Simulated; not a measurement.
# Calculated records

```json
{"subject": "1T-MnO2 bilayer (AA) in a perpendicular field", "lattice_ang": [[2.8663, 0.0, -0.0], [-1.4331, 2.4822, 0.0], [0.0, 0.0, 24.4688]], "atoms": [["O", 0.6667, 0.3333, 0.3678], ["Mn", 0.0, 0.0, 0.407], ["O", 0.3333, 0.6667, 0.446], ["O", 0.6667, 0.3333, 0.554], ["Mn", 1.0, 1.0, 0.593], ["O", 0.3333, 0.6667, 0.6322]], "method": "plane-wave DFT, PBE-D4, built-in PAW (set soft_1); PAW set soft_1 (and 2 further levels or steps)", "program": "unnamed code", "settings_of_one_run": "cutoff 420 eV, 18×18×1 k-mesh, smearing width 0.05 eV, collinear spin, 2 layers, stack 1T-MnO2 bilayer (AA), PAW set soft 1, starting moments 0.05 2.5 0.05 0.05 2.5 0.05 μB", "cost": "9 runs, 9.8 min in all on 4 threads of Arm Neoverse V1, shared host (the runs of this entry)", "notes": "The run is spin-polarised, with a total moment of 6.00 μB a cell (absolute 6.08). The program’s warnings: stability check not made and xc potential rough in thin density. Semilocal functionals give gaps that are too small, and excitons are not included.", "results": {"gap_without_field": "0.941 eV", "ionisation_energy_upper_face": "7.57 eV", "electron_affinity_upper_face": "6.63 eV", "equivalent_conductor_thickness_atoms_held": "6.18 Å"}}
```

[Logs are printed without paths, hosts, clocks, repeated set-up lines and the standing remarks that a program may print on its own settings, such as how far it seeks lower states.]

[Hosts, paths, dates, database ids (printed as entryN), source tags and the programs' standing remarks are cut or masked in the printed files.]

[Maps of the electrostatic potential energy from the program leave out the sawtooth potential of an applied field or a dipole correction, so their vacuum need not be flat; planar profiles and work functions include it.]
